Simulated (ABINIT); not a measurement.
Entries from a set of simulations; values are calculated unless marked as measured.

```cif
data_kbah3
_symmetry_space_group_name_H-M 'Pm-3m'
_symmetry_Int_Tables_number 221
_cell_length_a 5.0190
_cell_length_b 5.0190
_cell_length_c 5.0190
_cell_angle_alpha 90.000
_cell_angle_beta 90.000
_cell_angle_gamma 90.000
_cell_volume 126.43
loop_
_atom_site_label
_atom_site_type_symbol
_atom_site_symmetry_multiplicity
_atom_site_Wyckoff_symbol
_atom_site_fract_x
_atom_site_fract_y
_atom_site_fract_z
_atom_site_occupancy
K1 K 1 a 0.00000 0.00000 0.00000 1
Ba1 Ba 1 b 0.50000 0.50000 0.50000 1
H1 H 3 c 0.50000 0.50000 0.00000 1
_calc_subject 'KBaH3 (Pm-3m): third-order response'
_calc_method 'DFT LDA, scalar-relativistic, plane waves, PseudoDojo norm-conserving pseudopotentials'
_calc_program 'ABINIT 10.8.3'
_calc_settings_of_one_run 'cutoff 32 Ha, 4×4×4 k-mesh, nonlocal form Legendre, fixed occupations, q point (0, 0, 0), field response on, Raman on, tolvrs 1.00e-10'
_calc_notes 'The structure was built from a prototype and need not be the compound’s stable phase. The program’s warnings: input ival=0 not equal disk file ival=11
. These are harmonic frequencies at zero temperature: anharmonic shifts and linewidths and thermal expansion are left out. Spin-orbit coupling is left out, which can matter for the heavy elements here.'
_calc_space_group_after_relaxation 'Pm-3m'
_calc_volume_per_atom '25.3 Å³'
_calc_highest_optical_zone_centre_mode_no_lo_to_term '1086 cm⁻¹'
_calc_lowest_optical_zone_centre_mode '-410.7 cm⁻¹'
_calc_highest_mode_moved_by_the_lo_to_term '1161 cm⁻¹'
_calc_mean_high_frequency_dielectric_constant '3.49'
_calc_largest_born_charge_in_size_third_of_the_trace '1.92 e'
_calc_imaginary_optical_modes_at_the_zone_centre_no_q_mesh_in_this_session 'yes'
```

Wall times in the study that this comes from, which may hold more runs than are used here (ABINIT, LDA, KBaH3, 5 atoms, k-mesh 4×4×4), on shared hosts:

| run | cutoff | hardware | runs | wall time |
| --- | --- | --- | --- | --- |
| single point | 32 Ha | 4 MPI ranks of Arm Neoverse V1 | 2 | 7.2 to 18 s each |
| relax cell and atoms | 32 Ha | 4 MPI ranks of Arm Neoverse V1 | 2 | 25 s to 2 min each |
| relax cell and atoms | 40 Ha | 4 MPI ranks of Arm Neoverse V1 | 1 | 49 s |
| non-self-consistent bands | 32 Ha | 4 MPI ranks of Arm Neoverse V1 | 1 | 12 s |
| zone-centre linear response | 32 Ha | 4 MPI ranks of Arm Neoverse V1 | 1 | 4.2 min |
| zone-centre analysis | 32 Ha | 1 thread of Arm Neoverse V1 | 1 | 1.5 s |

Each time is that of one step. Some steps read the files of earlier runs, which need not all be listed here.

[Host names and launcher messages were left out of these logs when they were recorded.]

[Logs are printed without paths, hosts, clocks, repeated set-up lines and the standing remarks that a program may print on its own settings, such as how far it seeks lower states.]

[Hosts, paths, dates, database ids (printed as entryN), source tags and the programs' standing remarks are cut or masked in the printed files.]
